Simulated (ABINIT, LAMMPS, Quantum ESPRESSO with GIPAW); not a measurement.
# From local structure to NMR parameters in Si11O10N8

The model is an amorphous silicon oxynitride of 29 atoms, Si11O10N8, relaxed by DFT.

```
Si O N
1.0
     7.10007    0.10584    0.16204
     0.10535    6.96331    0.13280
     0.16119    0.13241    7.02247
Si O N
11 10 8
Direct
  0.80600 0.13194 0.20163
  0.52216 0.25098 0.76436
  0.95262 0.19999 0.78702
  0.09298 0.98875 0.43878
  0.19950 0.73101 0.21527
  0.95871 0.61794 0.90289
  0.27317 0.91653 0.81866
  0.60903 0.65051 0.68697
  0.79271 0.70717 0.28678
  0.49463 0.41729 0.37198
  0.47682 0.04773 0.16026
  0.79913 0.73669 0.77528
  0.54212 0.47216 0.83415
  0.31965 0.53383 0.26820
  0.94604 0.16420 0.37472
  0.41589 0.28601 0.56019
  0.43088 0.80454 0.68006
  0.94925 0.14796 0.01483
  0.01712 0.42668 0.77893
  0.85736 0.55870 0.11254
  0.73920 0.17325 0.71564
  0.00540 0.76983 0.37075
  0.59136 0.25721 0.21481
  0.29270 0.94744 0.28823
  0.40545 0.08889 0.92444
  0.11045 0.03640 0.67638
  0.65232 0.57843 0.45309
  0.15273 0.74999 0.96981
  0.68750 0.91454 0.19597
```

Atoms are numbered through the whole cell, in this order.

| atom | surroundings | further | mean bond (Å) | bridge angle (°) |
| --- | --- | --- | --- | --- |
| Si1 | SiN2O2 | next 5 Si (an anion bridges three) (a shared edge) | 1.687 | 130 |
| Si2 | SiNO3 | next 5 Si (an anion bridges three) | 1.677 | 129 |
| Si3 | SiNO3 | next 5 Si (an anion bridges three) | 1.668 | 139 |
| Si4 | SiN3O | next 6 Si (an anion bridges three) (a shared edge) | 1.720 | 119 |
| Si5 | SiN3O | next 6 Si (an anion bridges three) (a shared edge) | 1.728 | 152 |
| Si6 | SiNO3 | next 5 Si (an anion bridges three) | 1.684 | 130 |
| Si7 | SiN3O | next 7 Si (an anion bridges three) | 1.724 | 142 |
| Si8 | SiNO3 | next 5 Si (an anion bridges three) | 1.671 | 131 |
| Si9 | SiN3O | next 7 Si (an anion bridges three) | 1.714 | 127 |
| Si10 | SiN2O2 | next 6 Si (an anion bridges three) | 1.689 | 139 |
| Si11 | SiN4 | next 7 Si (an anion bridges three) (a shared edge) | 1.746 | - |

Estimate the calculated NMR parameters of the sites listed (PBE; shieldings by GIPAW, field gradients by a separate PAW run).

σ_iso holds no macroscopic shape term. These nuclei have spin ½ and no quadrupolar coupling.

```csv
atom,σ_iso (ppm),span (ppm)
Si1,397.3,58.7
Si2,390.0,70.5
Si3,412.5,53.2
Si4,387.9,68.5
Si5,396.6,77.1
Si6,395.7,53.2
Si7,383.7,47.3
Si8,408.9,22.6
Si9,386.5,51.5
Si10,396.8,36.1
Si11,381.7,58.2
```

The shares of structural units belong to this one small cell, cooled at 10 K/ps, and are not those of a real glass. The response used a single k-point, (¼, ¼, ¼). In tests on three oxide cells of about 25 atoms that left errors of 1 to 3.5 ppm on Si and Al, under 1 ppm on B, Li and H and 5 to 12 ppm on O (r.m.s., against a shifted 2×2×2 mesh); other nuclei were not tested. Spans missed by up to 10 ppm on Si and Al and by tens of ppm on O, so none are given for anions. The reference line of 29Si has a scatter of 0.98 ppm.

Measured cost of this study's runs, whether or not they are used above (PBE, Si11N8O10, 29 atoms), on shared hosts:

| program | run | k-mesh | cutoff | hardware | wall time |
| --- | --- | --- | --- | --- | --- |
| Quantum ESPRESSO's pw.x | SCF | 1×1×1 | 50 Ry | 8 MPI ranks of Arm Neoverse N1 | 86 s |
| Quantum ESPRESSO's gipaw.x | NMR shieldings | 1×1×1 | 50 Ry | 8 MPI ranks of Arm Neoverse N1 | 5.7 min |

Each time is that of one step. Some steps read the files of earlier runs, which need not all be listed here.

[Logs are printed without paths, hosts, clocks, repeated set-up lines and the standing remarks that a program may print on its own settings, such as how far it seeks lower states.]

[Hosts, paths, dates, database ids (printed as entryN), source tags and the programs' standing remarks are cut or masked in the printed files.]

[Where a shifted k mesh is named, it is that of the shielding runs; field gradients and relaxations by the unnamed code can have run on the unshifted mesh.]

[This study's Quantum ESPRESSO runs used a patched development version (8.0dev).]
